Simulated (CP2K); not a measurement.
# Core excitations of phenol, part 2 of 2

Where do the core excitations of phenol lie (C K edge), and which settings decide that?

CP2K 2026.2; core excitations of phenol by linear-response TDDFT with core-valence separation.

So far. Step 2 (Relaxing the start structure): The optimisation converged. Bond lengths (Å): O1–C2 1.379, C2–C3 1.400, C2–C7 1.400, C3–C4 1.396, C4–C5 1.400, C5–C6 1.398, C6–C7 1.397, O–H 0.973, C–H 1.089 to 1.092.

## (4) GW2X correction, C K edge

Level of this step: core excitations by linear-response TDDFT with core-valence separation, all-electron GAPW, PBEh(45%), GW2X correction of the core level (CP2K).

Changed: GW2X switched on. The orbitals of the earlier run with this functional and basis are copied in, so most of the SCF is skipped.

run.inp reads:

```
&GLOBAL
  PROJECT mol
  RUN_TYPE ENERGY
  PRINT_LEVEL LOW
  PREFERRED_DIAG_LIBRARY SCALAPACK
&END GLOBAL
&FORCE_EVAL
  &DFT
    BASIS_SET_FILE_NAME EMSL_BASIS_SETS
    POTENTIAL_FILE_NAME POTENTIAL
    AUTO_BASIS RI_XAS MEDIUM
    CHARGE 0
    &MGRID
      CUTOFF 300
      REL_CUTOFF 50
      NGRIDS 5
    &END MGRID
    &QS
      METHOD GAPW
    &END QS
    &POISSON
      PERIODIC NONE
      PSOLVER WAVELET
    &END POISSON
    &SCF
      SCF_GUESS RESTART
      EPS_SCF 1.0E-07
      MAX_SCF 60
    &END SCF
    &XC
      &XC_FUNCTIONAL
        &HYB_GGA_XC_PBEH
          _BETA 0.45
        &END HYB_GGA_XC_PBEH
      &END XC_FUNCTIONAL
      &HF
        FRACTION 0.45
        &MEMORY
          MAX_MEMORY 6000
        &END MEMORY
      &END HF
    &END XC
    &XAS_TDP
      &DONOR_STATES
        DEFINE_EXCITED BY_INDEX
        ATOM_LIST 2 3 4 5
        STATE_TYPES 1s 1s 1s 1s
        N_SEARCH 7
        LOCALIZE
      &END DONOR_STATES
      TAMM_DANCOFF T
      N_EXCITED 30
      GRID C 150 200
      &KERNEL
        RI_REGION 3
        &XC_FUNCTIONAL
          &HYB_GGA_XC_PBEH
            _BETA 0.45
          &END HYB_GGA_XC_PBEH
        &END XC_FUNCTIONAL
        &EXACT_EXCHANGE
          FRACTION 0.45
        &END EXACT_EXCHANGE
      &END KERNEL
      &GW2X
      &END GW2X
    &END XAS_TDP
    &LOCALIZE
    &END LOCALIZE
  &END DFT
  &SUBSYS
    &CELL
      ABC 14 14 14
      PERIODIC NONE
    &END CELL
    &TOPOLOGY
      &CENTER_COORDINATES
      &END CENTER_COORDINATES
    &END TOPOLOGY
    &COORD
      O     2.455066   -0.393428   -0.355547
      C     1.105488   -0.188390   -0.162803
      C     0.232012   -1.209105   -0.557007
      C    -1.142463   -1.037197   -0.385478
      C    -1.653354    0.138858    0.175897
      C    -0.771582    1.149028    0.569868
      C     0.606365    0.990063    0.403889
      H     2.933232    0.387361   -0.025623
      H     0.640781   -2.119669   -0.993709
      H    -1.821022   -1.832257   -0.695462
      H    -2.727173    0.264883    0.305460
      H    -1.153351    2.070305    1.009710
      H     1.296001    1.779547    0.710805
    &END COORD
    &KIND O
      BASIS_SET aug-cc-pVDZ
      POTENTIAL ALL
    &END KIND
    &KIND C
      BASIS_SET aug-cc-pVDZ
      POTENTIAL ALL
    &END KIND
    &KIND H
      BASIS_SET aug-cc-pVDZ
      POTENTIAL ALL
    &END KIND
  &END SUBSYS
&END FORCE_EVAL
```

Launch:

```sh
$ OMP_NUM_THREADS=4 cp2k.psmp -i run.inp -o run.out
```

Numbers of over 12 decimals in the logs are rounded to 6 here.

Log:

```text
 [... SCF ...]
 Total energy:                                              -307.178194
 [...]
  # Start of calculations for donor state of type 1s for atom   3 of kind C
    The following localized MO(s) have been associated with the donor state(s)
    based on the overlap with the components of a minimal STO basis:
                                             Spin   MO index     overlap(sum)
                                                1          6          0.97753
    The next best overlap for spin 1 is 0.00000 for MO with index    1
    Mulliken population analysis retricted to the associated MO(s) yields:
                                                  Spin  MO index     charge
                                                     1         6      0.976
    - GW2X correction for donor MO with spin  1 and MO index    6:
                             iteration                convergence (eV)
                                     1                       11.133668
                                     2                        2.201503
                                     3                        0.032475
                                     4                        0.000006
      Final GW2X shift for this donor MO (eV):   5.736546
    Calculations done:
    First singlet XAS excitation energy (eV):                287.220379
    Ionization potentials for XPS (GW2X):                    291.728101
  # Start of calculations for donor state of type 1s for atom   4 of kind C
    The following localized MO(s) have been associated with the donor state(s)
    based on the overlap with the components of a minimal STO basis:
                                             Spin   MO index     overlap(sum)
                                                1          4          0.97890
    The next best overlap for spin 1 is 0.00000 for MO with index    1
    Mulliken population analysis retricted to the associated MO(s) yields:
                                                  Spin  MO index     charge
                                                     1         4      0.977
    - GW2X correction for donor MO with spin  1 and MO index    4:
                             iteration                convergence (eV)
[...]
Final GW2X shift for this donor MO (eV):   5.769810
    Calculations done:
    First singlet XAS excitation energy (eV):                287.179299
    Ionization potentials for XPS (GW2X):                    291.962010
  # Computing the RI 3-center Exchange integrals for batch    2(/   2) of 2 atoms of kind: C
  # Start of calculations for donor state of type 1s for atom   2 of kind C
    The following localized MO(s) have been associated with the donor state(s)
    based on the overlap with the components of a minimal STO basis:
                                             Spin   MO index     overlap(sum)
                                                1          2          0.98322
    The next best overlap for spin 1 is 0.00000 for MO with index    1
    Mulliken population analysis retricted to the associated MO(s) yields:
                                                  Spin  MO index     charge
                                                     1         2      0.982
    - GW2X correction for donor MO with spin  1 and MO index    2:
                             iteration                convergence (eV)
[...]
Final GW2X shift for this donor MO (eV):   5.679643
    Calculations done:
    First singlet XAS excitation energy (eV):                288.856214
    Ionization potentials for XPS (GW2X):                    293.513822
  # Start of calculations for donor state of type 1s for atom   5 of kind C
    The following localized MO(s) have been associated with the donor state(s)
    based on the overlap with the components of a minimal STO basis:
                                             Spin   MO index     overlap(sum)
                                                1          7          0.97679
    The next best overlap for spin 1 is 0.00000 for MO with index    1
    Mulliken population analysis retricted to the associated MO(s) yields:
                                                  Spin  MO index     charge
                                                     1         7      0.975
    - GW2X correction for donor MO with spin  1 and MO index    7:
                             iteration                convergence (eV)
[...]
3                        0.032746
                                     4                        0.000006
      Final GW2X shift for this donor MO (eV):   5.751625
    Calculations done:
    First singlet XAS excitation energy (eV):                287.411022
    Ionization potentials for XPS (GW2X):                    291.692638
  !===========================================================================!
  !     End of TDDFPT driven X-rays absorption spectroscopy calculations      !
  !===========================================================================!
 ENERGY| Total FORCE_EVAL ( QS ) energy [hartree]           -305.584686
```

The job ended after 31 s (4 threads of Arm Neoverse V2, shared host; peak memory 3 GiB; 89 s of CPU time).

The closing ENERGY line (-305.585 Ha) differs from the SCF total energy (-307.178 Ha); it is printed after the GW2X step and isn't used here.

Against PBEh(45%) in aug-cc-pVDZ, the leading lines move by +5.68 eV (C2, to 288.86), +5.74 eV (C3, to 287.22), +5.77 eV (C4, to 287.18) and +5.75 eV (C5, to 287.41).

```tsv
atom	GW2X shift (eV)	core ionisation energy (eV)	leading line (eV)	term value (eV)
C2	5.68	293.51	288.86	4.65
C3	5.74	291.73	287.22	4.51
C4	5.77	291.96	287.18	4.78
C5	5.75	291.69	287.41	4.28
```

## (5) Another basis, C K edge

Changed: basis from aug-cc-pVDZ to 6-311G**.

run.inp reads:

```
&GLOBAL
  PROJECT mol
  RUN_TYPE ENERGY
  PRINT_LEVEL LOW
  PREFERRED_DIAG_LIBRARY SCALAPACK
&END GLOBAL
&FORCE_EVAL
  &DFT
    BASIS_SET_FILE_NAME EMSL_BASIS_SETS
    POTENTIAL_FILE_NAME POTENTIAL
    AUTO_BASIS RI_XAS MEDIUM
    CHARGE 0
    &MGRID
      CUTOFF 300
      REL_CUTOFF 50
      NGRIDS 5
    &END MGRID
    &QS
      METHOD GAPW
    &END QS
    &POISSON
      PERIODIC NONE
      PSOLVER WAVELET
    &END POISSON
    &SCF
      SCF_GUESS ATOMIC
      EPS_SCF 1.0E-07
      MAX_SCF 60
    &END SCF
    &XC
      &XC_FUNCTIONAL
        &HYB_GGA_XC_PBEH
          _BETA 0.45
        &END HYB_GGA_XC_PBEH
      &END XC_FUNCTIONAL
      &HF
        FRACTION 0.45
        &MEMORY
          MAX_MEMORY 6000
        &END MEMORY
      &END HF
    &END XC
    &XAS_TDP
      &DONOR_STATES
        DEFINE_EXCITED BY_INDEX
        ATOM_LIST 2 3 4 5
        STATE_TYPES 1s 1s 1s 1s
        N_SEARCH 7
        LOCALIZE
      &END DONOR_STATES
      TAMM_DANCOFF T
      N_EXCITED 30
      GRID C 150 200
      &KERNEL
        RI_REGION 3
        &XC_FUNCTIONAL
          &HYB_GGA_XC_PBEH
            _BETA 0.45
          &END HYB_GGA_XC_PBEH
        &END XC_FUNCTIONAL
        &EXACT_EXCHANGE
          FRACTION 0.45
        &END EXACT_EXCHANGE
      &END KERNEL
    &END XAS_TDP
    &LOCALIZE
    &END LOCALIZE
  &END DFT
  &SUBSYS
    &CELL
      ABC 14 14 14
      PERIODIC NONE
    &END CELL
    &TOPOLOGY
      &CENTER_COORDINATES
      &END CENTER_COORDINATES
    &END TOPOLOGY
    &COORD
      O     2.455066   -0.393428   -0.355547
      C     1.105488   -0.188390   -0.162803
      C     0.232012   -1.209105   -0.557007
      C    -1.142463   -1.037197   -0.385478
      C    -1.653354    0.138858    0.175897
      C    -0.771582    1.149028    0.569868
      C     0.606365    0.990063    0.403889
      H     2.933232    0.387361   -0.025623
      H     0.640781   -2.119669   -0.993709
      H    -1.821022   -1.832257   -0.695462
      H    -2.727173    0.264883    0.305460
      H    -1.153351    2.070305    1.009710
      H     1.296001    1.779547    0.710805
    &END COORD
    &KIND O
      BASIS_SET 6-311G**
      POTENTIAL ALL
    &END KIND
    &KIND C
      BASIS_SET 6-311G**
      POTENTIAL ALL
    &END KIND
    &KIND H
      BASIS_SET 6-311G**
      POTENTIAL ALL
    &END KIND
  &END SUBSYS
&END FORCE_EVAL
```

Log:

```text
 [... SCF ...]
 Total energy:                                              -307.206738
 [...]
  # Start of calculations for donor state of type 1s for atom   3 of kind C
    The following localized MO(s) have been associated with the donor state(s)
    based on the overlap with the components of a minimal STO basis:
                                             Spin   MO index     overlap(sum)
                                                1          6          0.99902
[...]
Mulliken population analysis retricted to the associated MO(s) yields:
                                                  Spin  MO index     charge
                                                     1         7      1.000
    Calculations done:
    First singlet XAS excitation energy (eV):                281.432159
  !===========================================================================!
  !     End of TDDFPT driven X-rays absorption spectroscopy calculations      !
  !===========================================================================!
 ENERGY| Total FORCE_EVAL ( QS ) energy [hartree]           -307.206738
```

Elapsed: 40 s, on 4 threads; peak memory 2 GiB.

Against PBEh(45%) in aug-cc-pVDZ, the leading lines move by -0.20 eV (C2, to 282.98), -0.22 eV (C3, to 281.26), -0.25 eV (C4, to 281.16) and -0.23 eV (C5, to 281.43); the strength of C2's goes from 0.0624 to 0.0651. The next line of C2 over the strength cut lies 3.43 eV higher, against 2.78.

```tsv
atom	energy (eV)	states	strength, one atom
C2 (bonded to 2 C and O)	282.98	1	0.0651
	286.41	1	0.0182
	286.99	1	0.0097
	288.48	1	0.0034
C3 (bonded to 2 C and H)	281.26	1	0.0491
	284.71	1	0.0202
	286.38	1	0.0060
	287.41	1	0.0058
C4 (bonded to 2 C and H)	281.16	1	0.0553
	284.68	1	0.0206
	286.77	1	0.0034
	287.19	1	0.0020
C5 (bonded to 2 C and H)	281.43	1	0.0526
	284.44	1	0.0192
	286.03	1	0.0019
	286.51	1	0.0033
```

## (6) Another input, C K edge

In this try the input is made faulty on purpose, to show what that does.

run.inp reads:

```
&GLOBAL
  PROJECT mol
  RUN_TYPE ENERGY
  PRINT_LEVEL LOW
  PREFERRED_DIAG_LIBRARY SCALAPACK
&END GLOBAL
&FORCE_EVAL
  &DFT
    BASIS_SET_FILE_NAME EMSL_BASIS_SETS
    POTENTIAL_FILE_NAME POTENTIAL
    AUTO_BASIS RI_XAS MEDIUM
    CHARGE 0
    &MGRID
      CUTOFF 300
      REL_CUTOFF 50
      NGRIDS 5
    &END MGRID
    &QS
      METHOD GAPW
    &END QS
    &POISSON
      PERIODIC NONE
      PSOLVER WAVELET
    &END POISSON
    &SCF
      SCF_GUESS RESTART
      EPS_SCF 1.0E-07
      MAX_SCF 60
    &END SCF
    &XC
      &XC_FUNCTIONAL
        &HYB_GGA_XC_PBEH
          _BETA 0.45
        &END HYB_GGA_XC_PBEH
      &END XC_FUNCTIONAL
      &HF
        FRACTION 0.45
        &MEMORY
          MAX_MEMORY 6000
        &END MEMORY
      &END HF
    &END XC
    &XAS_TDP
      &DONOR_STATES
        DEFINE_EXCITED BY_INDEX
        ATOM_LIST 2 3 4 5
        STATE_TYPES 1s 1s 1s 1s
        N_SEARCH 7
        LOCALIZE
      &END DONOR_STATES
      TAMM_DANCOFF T
      N_EXCITED 2
      GRID C 150 200
      &KERNEL
        RI_REGION 3
        &XC_FUNCTIONAL
          &HYB_GGA_XC_PBEH
            _BETA 0.45
          &END HYB_GGA_XC_PBEH
        &END XC_FUNCTIONAL
        &EXACT_EXCHANGE
          FRACTION 0.45
        &END EXACT_EXCHANGE
      &END KERNEL
    &END XAS_TDP
    &LOCALIZE
    &END LOCALIZE
  &END DFT
  &SUBSYS
    &CELL
      ABC 14 14 14
      PERIODIC NONE
    &END CELL
    &TOPOLOGY
      &CENTER_COORDINATES
      &END CENTER_COORDINATES
    &END TOPOLOGY
    &COORD
      O     2.455066   -0.393428   -0.355547
      C     1.105488   -0.188390   -0.162803
      C     0.232012   -1.209105   -0.557007
      C    -1.142463   -1.037197   -0.385478
      C    -1.653354    0.138858    0.175897
      C    -0.771582    1.149028    0.569868
      C     0.606365    0.990063    0.403889
      H     2.933232    0.387361   -0.025623
      H     0.640781   -2.119669   -0.993709
      H    -1.821022   -1.832257   -0.695462
      H    -2.727173    0.264883    0.305460
      H    -1.153351    2.070305    1.009710
      H     1.296001    1.779547    0.710805
    &END COORD
    &KIND O
      BASIS_SET aug-cc-pVDZ
      POTENTIAL ALL
    &END KIND
    &KIND C
      BASIS_SET aug-cc-pVDZ
      POTENTIAL ALL
    &END KIND
    &KIND H
      BASIS_SET aug-cc-pVDZ
      POTENTIAL ALL
    &END KIND
  &END SUBSYS
&END FORCE_EVAL
```

Log:

```text
 [... SCF ...]
 Total energy:                                              -307.178194
 [...]
  # Start of calculations for donor state of type 1s for atom   3 of kind C
    The following localized MO(s) have been associated with the donor state(s)
    based on the overlap with the components of a minimal STO basis:
                                             Spin   MO index     overlap(sum)
                                                1          6          0.97753
[...]
Mulliken population analysis retricted to the associated MO(s) yields:
                                                  Spin  MO index     charge
                                                     1         7      0.975
    Calculations done:
    First singlet XAS excitation energy (eV):                281.659397
  !===========================================================================!
  !     End of TDDFPT driven X-rays absorption spectroscopy calculations      !
  !===========================================================================!
 ENERGY| Total FORCE_EVAL ( QS ) energy [hartree]           -307.178194
```

The job ended after 30 s (4 threads; peak memory 2.8 GiB).

The input has a fault: far too few excited states. Against PBEh(45%) in aug-cc-pVDZ, the leading lines stay where they were.

```tsv
atom	energy (eV)	states	strength, one atom
C2 (bonded to 2 C and O)	283.18	1	0.0624
C3 (bonded to 2 C and H)	281.48	1	0.0475
C4 (bonded to 2 C and H)	281.41	1	0.0535
C5 (bonded to 2 C and H)	281.66	1	0.0510
```

## (7) The C K edge level by level

```tsv
level	exact exchange (%)	C2 (eV)	C3 (eV)	C4 (eV)	C5 (eV)
PBEh(45%)	45	283.18	281.48	281.41	281.66
PBEh(45%) + GW2X	45	288.86	287.22	287.18	287.41
```

Leading lines.

## (8) Outcome

```yaml
c_1s_ionisation_energy_pbeh_45_gw2x: C2 293.51, C3 291.73, C4 291.96 and C5 291.69 eV
c_k_edge_leading_lines_pbeh_45_gw2x: C2 288.86 eV, C3 287.22 eV, C4 287.18 eV and C5 287.41 eV
```

What this shows: At PBEh(45%) + GW2X the leading lines run from C4 (bonded to 2 C and H) to C2 (bonded to 2 C and O) over 1.68 eV. Not shown: PBE at the C K edge, which gave a spurious low root or one that runs against the share of exact exchange. Lines are vertical, at one geometry, with no vibrational structure. GW2X ionisation energies and lines can be off by 1 to 2 eV either way, and a good line position may hide errors that cancel. Atoms with the same bonds but other surroundings in this conformer are left out. These values hold no scalar relativity, about 0.1 eV for C 1s. Rydberg lines, and the discretised continuum above threshold, depend on the basis and the box.

[Banner, clock and machine lines of the logs are left out without a mark of their own.]

[Logs are printed without paths, hosts, clocks, repeated set-up lines and the standing remarks that a program may print on its own settings, such as how far it seeks lower states.]

[Hosts, paths, dates, database ids (printed as entryN), source tags and the programs' standing remarks are cut or masked in the printed files.]
